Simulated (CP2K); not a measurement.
## Inner-shell spectrum of oxazole

Wanted: line positions and strengths at the O K and N K edges of oxazole.

Main program and level: CP2K 2026.2; linear-response TDDFT with core-valence separation, all-electron GAPW.

Report form: the programs' logs are mostly left out.

### 1. Starting point

Bond lengths: C1–C2 1.372 Å, C2–O3 1.363 Å, O3–C4 1.362 Å, C1–N5 1.372 Å, C4–N5 1.314 Å, C1–H6 1.081 Å, C2–H7 1.080 Å, C4–H8 1.081 Å. Angles: C1–C2–O3 107.9°, C1–C2–H7 135.4°, O3–C2–H7 116.7°, C2–C1–N5 109.9°, C2–C1–H6 128.3°, N5–C1–H6 121.8°, C2–O3–C4 103.7°, O3–C4–N5 115.1°, O3–C4–H8 116.6°, N5–C4–H8 128.3°, C1–N5–C4 103.4°.

### 2. Relaxing the start structure

The start structure is a rough guess, built from the bonding pattern.

File run.inp:

```
&GLOBAL
  PROJECT mol
  RUN_TYPE GEO_OPT
  PRINT_LEVEL LOW
&END GLOBAL
&MOTION
  &GEO_OPT
    OPTIMIZER BFGS
    MAX_ITER 60
    MAX_FORCE 6.0E-4
    MAX_DR 6.0E-3
    RMS_DR 3.0E-3
  &END GEO_OPT
&END MOTION
&FORCE_EVAL
  &DFT
    BASIS_SET_FILE_NAME BASIS_MOLOPT_UZH
    POTENTIAL_FILE_NAME POTENTIAL_UZH
    CHARGE 0
    &MGRID
      CUTOFF 320
      REL_CUTOFF 40
    &END MGRID
    &SCF
      EPS_SCF 1.0E-6
      MAX_SCF 60
    &END SCF
    &XC
      &XC_FUNCTIONAL PBE
      &END XC_FUNCTIONAL
    &END XC
  &END DFT
  &SUBSYS
    &CELL
      ABC 12 12 12
      PERIODIC XYZ
    &END CELL
    &TOPOLOGY
      &CENTER_COORDINATES
      &END CENTER_COORDINATES
    &END TOPOLOGY
    &COORD
      C    -0.832600   -0.545700    0.252900
      C    -0.672400    0.744500   -0.186600
      O     0.659500    0.961600   -0.374900
      C     1.231400   -0.226200   -0.033300
      N     0.389900   -1.160600    0.348600
      H    -1.750500   -1.059200    0.502700
      H    -1.333400    1.570700   -0.401200
      H     2.308000   -0.285100   -0.108200
    &END COORD
    &KIND C
      BASIS_SET TZV2P-MOLOPT-PBE-GTH-q4
      POTENTIAL GTH-PBE-q4
    &END KIND
    &KIND O
      BASIS_SET TZV2P-MOLOPT-PBE-GTH-q6
      POTENTIAL GTH-PBE-q6
    &END KIND
    &KIND N
      BASIS_SET TZV2P-MOLOPT-PBE-GTH-q5
      POTENTIAL GTH-PBE-q5
    &END KIND
    &KIND H
      BASIS_SET TZV2P-MOLOPT-PBE-GTH-q1
      POTENTIAL GTH-PBE-q1
    &END KIND
  &END SUBSYS
&END FORCE_EVAL
```

Command:

```bash
OMP_NUM_THREADS=2 cp2k.psmp -i run.inp -o run.out
```

The job ended after 2.3 min (2 threads of Arm Neoverse V2, shared host; peak memory 0.99 GiB).

The optimisation converged. Bond lengths (Å): C1–C2 1.361, C1–N5 1.396, C2–O3 1.381, O3–C4 1.374, C4–N5 1.301, C–H 1.082 to 1.084.

### 3. O K edge, PBEh(45%), aug-cc-pVDZ

One atom of each bonding pattern is excited: O3 (bonded to 2 C).

File run.inp:

```
&GLOBAL
  PROJECT mol
  RUN_TYPE ENERGY
  PRINT_LEVEL LOW
&END GLOBAL
&FORCE_EVAL
  &DFT
    BASIS_SET_FILE_NAME EMSL_BASIS_SETS
    POTENTIAL_FILE_NAME POTENTIAL
    AUTO_BASIS RI_XAS MEDIUM
    CHARGE 0
    &MGRID
      CUTOFF 300
      REL_CUTOFF 50
      NGRIDS 5
    &END MGRID
    &QS
      METHOD GAPW
    &END QS
    &POISSON
      PERIODIC NONE
      PSOLVER WAVELET
    &END POISSON
    &SCF
      SCF_GUESS ATOMIC
      EPS_SCF 1.0E-07
      MAX_SCF 60
    &END SCF
    &XC
      &XC_FUNCTIONAL
        &HYB_GGA_XC_PBEH
          _BETA 0.45
        &END HYB_GGA_XC_PBEH
      &END XC_FUNCTIONAL
      &HF
        FRACTION 0.45
        &MEMORY
          MAX_MEMORY 3000
        &END MEMORY
      &END HF
    &END XC
    &XAS_TDP
      &DONOR_STATES
        DEFINE_EXCITED BY_INDEX
        ATOM_LIST 3
        STATE_TYPES 1s
        N_SEARCH 5
        LOCALIZE
      &END DONOR_STATES
      TAMM_DANCOFF T
      N_EXCITED 30
      GRID O 150 200
      &KERNEL
        RI_REGION 3
        &XC_FUNCTIONAL
          &HYB_GGA_XC_PBEH
            _BETA 0.45
          &END HYB_GGA_XC_PBEH
        &END XC_FUNCTIONAL
        &EXACT_EXCHANGE
          FRACTION 0.45
        &END EXACT_EXCHANGE
      &END KERNEL
    &END XAS_TDP
    &LOCALIZE
    &END LOCALIZE
  &END DFT
  &SUBSYS
    &CELL
      ABC 13 13 13
      PERIODIC NONE
    &END CELL
    &TOPOLOGY
      &CENTER_COORDINATES
      &END CENTER_COORDINATES
    &END TOPOLOGY
    &COORD
      C    -0.846753   -0.537654    0.243075
      C    -0.682787    0.744252   -0.183292
      O     0.668034    0.965429   -0.365948
      C     1.242127   -0.235826   -0.025961
      N     0.400520   -1.157495    0.340888
      H    -1.764090   -1.062099    0.486293
      H    -1.339662    1.577327   -0.396980
      H     2.322610   -0.293934   -0.098075
    &END COORD
    &KIND C
      BASIS_SET aug-cc-pVDZ
      POTENTIAL ALL
    &END KIND
    &KIND O
      BASIS_SET aug-cc-pVDZ
      POTENTIAL ALL
    &END KIND
    &KIND N
      BASIS_SET aug-cc-pVDZ
      POTENTIAL ALL
    &END KIND
    &KIND H
      BASIS_SET aug-cc-pVDZ
      POTENTIAL ALL
    &END KIND
  &END SUBSYS
&END FORCE_EVAL
```

Elapsed: 53 s, on 2 threads; peak memory 1.5 GiB; 86 s of CPU time.

142 basis functions. The leading line of an atom is its first one with 35 % of the strongest within 2.5 eV of its lowest line over the strength cut. The first lines with a strength over 0.0015, states within 0.01 eV together:

| atom | energy (eV) | states | strength, one atom |
| --- | --- | --- | --- |
| O3 (bonded to 2 C) | 530.67 | 1 | 0.0294 |
|  | 534.25 | 2 | 0.0158 |
|  | 534.50 | 1 | 0.0067 |
|  | 534.88 | 1 | 0.0331 |
|  | 534.90 | 1 | 0.0024 |
|  | 536.21 | 1 | 0.0062 |
|  | 536.53 | 1 | 0.0134 |

On this uncorrected scale the thresholds (GW2X ionisation energy less its shift, from the run below) lie at O3 535.5 eV; lines above them are discretised continuum.

Broadened with Gaussians of full width 0.5 eV, alike atoms added (oscillator strength per eV; rows of zeros left out):

| E (eV) | sum |
| --- | --- |
| 530.25 | 0.008 |
| 530.50 | 0.040 |
| 530.75 | 0.051 |
| 531.00 | 0.017 |
| 531.25 | 0.001 |
| 533.50 | 0.001 |
| 533.75 | 0.004 |
| 534.00 | 0.016 |
| 534.25 | 0.037 |
| 534.50 | 0.042 |
| 534.75 | 0.063 |
| 535.00 | 0.057 |
| 535.25 | 0.015 |
| 535.50 | 0.002 |
| 535.75 | 0.002 |
| 536.00 | 0.008 |
| 536.25 | 0.022 |
| 536.50 | 0.030 |
| 536.75 | 0.017 |
| 537.00 | 0.006 |
| 537.25 | 0.003 |
| 537.50 | 0.002 |
| 537.75 | 0.001 |
| 538.00 | 0.002 |
| 538.25 | 0.003 |
| 538.50 | 0.007 |
| 538.75 | 0.013 |
| 539.00 | 0.007 |
| 539.25 | 0.003 |
| 539.50 | 0.007 |
| 539.75 | 0.012 |
| 540.00 | 0.008 |
| 540.25 | 0.008 |
| 540.50 | 0.010 |
| 540.75 | 0.006 |
| 541.00 | 0.005 |
| 541.25 | 0.009 |
| 541.50 | 0.012 |
| 541.75 | 0.005 |

### 4. GW2X correction, O K edge

Changed: GW2X switched on. The orbitals of the earlier run with this functional and basis are copied in, so most of the SCF is skipped.

run.inp, as its differences from that of step 3:

```diff
@@ -24,3 +24,3 @@
     &SCF
-      SCF_GUESS ATOMIC
+      SCF_GUESS RESTART
       EPS_SCF 1.0E-07
@@ -63,2 +63,4 @@
       &END KERNEL
+      &GW2X
+      &END GW2X
     &END XAS_TDP
```

Run time: 15 s. Hardware: 2 threads; peak memory 1.5 GiB; 24 s of CPU time.

The closing ENERGY line (-244.650 Ha) differs from the SCF total energy (-245.836 Ha); it is printed after the GW2X step and isn't used here.

Against PBEh(45%) in aug-cc-pVDZ, the leading line moves by +4.56 eV, to 535.23 eV.

| atom | GW2X shift (eV) | core ionisation energy (eV) | leading line (eV) | term value (eV) |
| --- | --- | --- | --- | --- |
| O3 | 4.56 | 540.05 | 535.23 | 4.82 |

### 5. N K edge, PBEh(45%), aug-cc-pVDZ

One atom of each bonding pattern is excited: N5 (bonded to 2 C).

run.inp, as its differences from that of step 4:

```diff
@@ -44,3 +44,3 @@
         DEFINE_EXCITED BY_INDEX
-        ATOM_LIST 3
+        ATOM_LIST 5
         STATE_TYPES 1s
@@ -51,3 +51,3 @@
       N_EXCITED 30
-      GRID O 150 200
+      GRID N 150 200
       &KERNEL
@@ -63,4 +63,2 @@
       &END KERNEL
-      &GW2X
-      &END GW2X
     &END XAS_TDP
```

Wall time 14 s (2 threads); peak memory 1.5 GiB; 22 s of CPU time.

142 basis functions. The leading line of an atom is its first one with 35 % of the strongest within 2.5 eV of its lowest line over the strength cut. The first lines with a strength over 0.0015, states within 0.01 eV together:

| atom | energy (eV) | states | strength, one atom |
| --- | --- | --- | --- |
| N5 (bonded to 2 C) | 395.61 | 1 | 0.0503 |
|  | 398.59 | 1 | 0.0051 |
|  | 400.19 | 1 | 0.0027 |
|  | 400.32 | 1 | 0.0036 |
|  | 401.10 | 1 | 0.0085 |
|  | 402.00 | 1 | 0.0148 |
|  | 402.31 | 1 | 0.0044 |

On this uncorrected scale the thresholds (GW2X ionisation energy less its shift, from the run below) lie at N5 400.8 eV; lines above them are discretised continuum.

Broadened with Gaussians of full width 0.5 eV, alike atoms added (oscillator strength per eV; rows of zeros left out):

| E (eV) | sum |
| --- | --- |
| 395.00 | 0.002 |
| 395.25 | 0.023 |
| 395.50 | 0.083 |
| 395.75 | 0.075 |
| 396.00 | 0.017 |
| 396.25 | 0.001 |
| 398.25 | 0.003 |
| 398.50 | 0.009 |
| 398.75 | 0.007 |
| 399.00 | 0.002 |
| 399.50 | 0.001 |
| 399.75 | 0.002 |
| 400.00 | 0.007 |
| 400.25 | 0.012 |
| 400.50 | 0.008 |
| 400.75 | 0.006 |
| 401.00 | 0.015 |
| 401.25 | 0.012 |
| 401.50 | 0.004 |
| 401.75 | 0.014 |
| 402.00 | 0.032 |
| 402.25 | 0.027 |
| 402.50 | 0.017 |
| 402.75 | 0.008 |
| 403.00 | 0.003 |
| 403.25 | 0.009 |
| 403.50 | 0.022 |
| 403.75 | 0.023 |
| 404.00 | 0.013 |
| 404.25 | 0.006 |
| 404.50 | 0.002 |
| 404.75 | 0.001 |
| 405.00 | 0.003 |
| 405.25 | 0.005 |
| 405.50 | 0.005 |
| 405.75 | 0.015 |
| 406.00 | 0.025 |
| 406.25 | 0.019 |
| 406.50 | 0.017 |
| 406.75 | 0.014 |
| 407.00 | 0.008 |

### 6. GW2X correction, N K edge

Changed: GW2X switched on. The orbitals of the earlier run with this functional and basis are copied in, so most of the SCF is skipped.

run.inp, as its differences from that of step 5:

```diff
@@ -63,2 +63,4 @@
       &END KERNEL
+      &GW2X
+      &END GW2X
     &END XAS_TDP
```

Wall time 16 s (2 threads); peak memory 1.5 GiB; 26 s of CPU time.

The closing ENERGY line (-244.650 Ha) differs from the SCF total energy (-245.836 Ha); it is printed after the GW2X step and isn't used here.

Against PBEh(45%) in aug-cc-pVDZ, the leading line moves by +5.17 eV, to 400.78 eV.

| atom | GW2X shift (eV) | core ionisation energy (eV) | leading line (eV) | term value (eV) |
| --- | --- | --- | --- | --- |
| N5 | 5.17 | 405.98 | 400.78 | 5.20 |

### 7. Another functional, O K edge

Changed: functional from PBEh(45%) to BHandHLYP.

run.inp, as its differences from that of step 3:

```diff
@@ -30,8 +30,7 @@
       &XC_FUNCTIONAL
-        &HYB_GGA_XC_PBEH
-          _BETA 0.45
-        &END HYB_GGA_XC_PBEH
+        &HYB_GGA_XC_BHANDHLYP
+        &END HYB_GGA_XC_BHANDHLYP
       &END XC_FUNCTIONAL
       &HF
-        FRACTION 0.45
+        FRACTION 0.5
         &MEMORY
@@ -55,8 +54,7 @@
         &XC_FUNCTIONAL
-          &HYB_GGA_XC_PBEH
-            _BETA 0.45
-          &END HYB_GGA_XC_PBEH
+          &HYB_GGA_XC_BHANDHLYP
+          &END HYB_GGA_XC_BHANDHLYP
         &END XC_FUNCTIONAL
         &EXACT_EXCHANGE
-          FRACTION 0.45
+          FRACTION 0.5
         &END EXACT_EXCHANGE
```

Run time: 53 s. Hardware: 2 threads; peak memory 1.5 GiB; 87 s of CPU time.

Against PBEh(45%) in aug-cc-pVDZ, the leading line moves by +2.59 eV, to 533.26 eV; the strength of O3's goes from 0.0294 to 0.0306.

### 8. Another basis, O K edge

Changed: basis from aug-cc-pVDZ to aug-pc-1.

run.inp, as its differences from that of step 3:

```diff
@@ -87,3 +87,3 @@
     &KIND C
-      BASIS_SET aug-cc-pVDZ
+      BASIS_SET aug-pc-1
       POTENTIAL ALL
@@ -91,3 +91,3 @@
     &KIND O
-      BASIS_SET aug-cc-pVDZ
+      BASIS_SET aug-pc-1
       POTENTIAL ALL
@@ -95,3 +95,3 @@
     &KIND N
-      BASIS_SET aug-cc-pVDZ
+      BASIS_SET aug-pc-1
       POTENTIAL ALL
@@ -99,3 +99,3 @@
     &KIND H
-      BASIS_SET aug-cc-pVDZ
+      BASIS_SET aug-pc-1
       POTENTIAL ALL
```

Run time: 49 s. Hardware: 2 threads; peak memory 1.5 GiB; 80 s of CPU time.

Against PBEh(45%) in aug-cc-pVDZ, the leading line moves by -0.56 eV, to 530.11 eV.

| atom | energy (eV) | states | strength, one atom |
| --- | --- | --- | --- |
| O3 (bonded to 2 C) | 530.11 | 1 | 0.0304 |
|  | 533.69 | 2 | 0.0160 |
|  | 533.90 | 1 | 0.0058 |
|  | 534.26 | 1 | 0.0020 |

### 9. Another basis, N K edge

Changed: basis from aug-cc-pVDZ to pc-2.

run.inp, as its differences from that of step 5:

```diff
@@ -24,3 +24,3 @@
     &SCF
-      SCF_GUESS RESTART
+      SCF_GUESS ATOMIC
       EPS_SCF 1.0E-07
@@ -87,3 +87,3 @@
     &KIND C
-      BASIS_SET aug-cc-pVDZ
+      BASIS_SET pc-2
       POTENTIAL ALL
@@ -91,3 +91,3 @@
     &KIND O
-      BASIS_SET aug-cc-pVDZ
+      BASIS_SET pc-2
       POTENTIAL ALL
@@ -95,3 +95,3 @@
     &KIND N
-      BASIS_SET aug-cc-pVDZ
+      BASIS_SET pc-2
       POTENTIAL ALL
@@ -99,3 +99,3 @@
     &KIND H
-      BASIS_SET aug-cc-pVDZ
+      BASIS_SET pc-2
       POTENTIAL ALL
```

Elapsed: 56 s, on 2 threads; peak memory 2 GiB; 95 s of CPU time.

Against PBEh(45%) in aug-cc-pVDZ, the leading line moves by -0.46 eV, to 395.15 eV; the strength of N5's goes from 0.0503 to 0.0532.

| atom | energy (eV) | states | strength, one atom |
| --- | --- | --- | --- |
| N5 (bonded to 2 C) | 395.15 | 1 | 0.0532 |
|  | 398.15 | 1 | 0.0054 |
|  | 400.41 | 1 | 0.0166 |
|  | 401.26 | 1 | 0.0041 |

### 10. The O K edge level by level

| level | exact exchange (%) | O3 (eV) |
| --- | --- | --- |
| PBEh(45%) | 45 | 530.67 |
| BHandHLYP | 50 | 533.26 |
| PBEh(45%) + GW2X | 45 | 535.23 |

Leading lines.

### 11. The N K edge level by level

| level | exact exchange (%) | N5 (eV) |
| --- | --- | --- |
| PBEh(45%) | 45 | 395.61 |
| PBEh(45%) + GW2X | 45 | 400.78 |

Leading lines.

### 12. What came out

| Quantity | Value |
| --- | --- |
| O 1s ionisation energy, PBEh(45%) + GW2X | O3 540.05 eV |
| N 1s ionisation energy, PBEh(45%) + GW2X | N5 405.98 eV |
| O K edge, leading lines, PBEh(45%) + GW2X | O3 535.23 eV |
| N K edge, leading lines, PBEh(45%) + GW2X | N5 400.78 eV |

At the O K edge the leading line of O3 moves from 530.7 eV (PBEh(45%)) to 533.3 eV (BHandHLYP); with GW2X it lies at 535.2 eV (PBEh(45%)). Lines are vertical, at one geometry, with no vibrational structure. GW2X ionisation energies and lines can be off by 1 to 2 eV either way, and a good line position may hide errors that cancel. These values hold no scalar relativity, about 0.4 eV for O 1s. Rydberg lines, and the discretised continuum above threshold, depend on the basis and the box.

[Logs are printed without paths, hosts, clocks, repeated set-up lines and the standing remarks that a program may print on its own settings, such as how far it seeks lower states.]

[Hosts, paths, dates, database ids (printed as entryN), source tags and the programs' standing remarks are cut or masked in the printed files.]
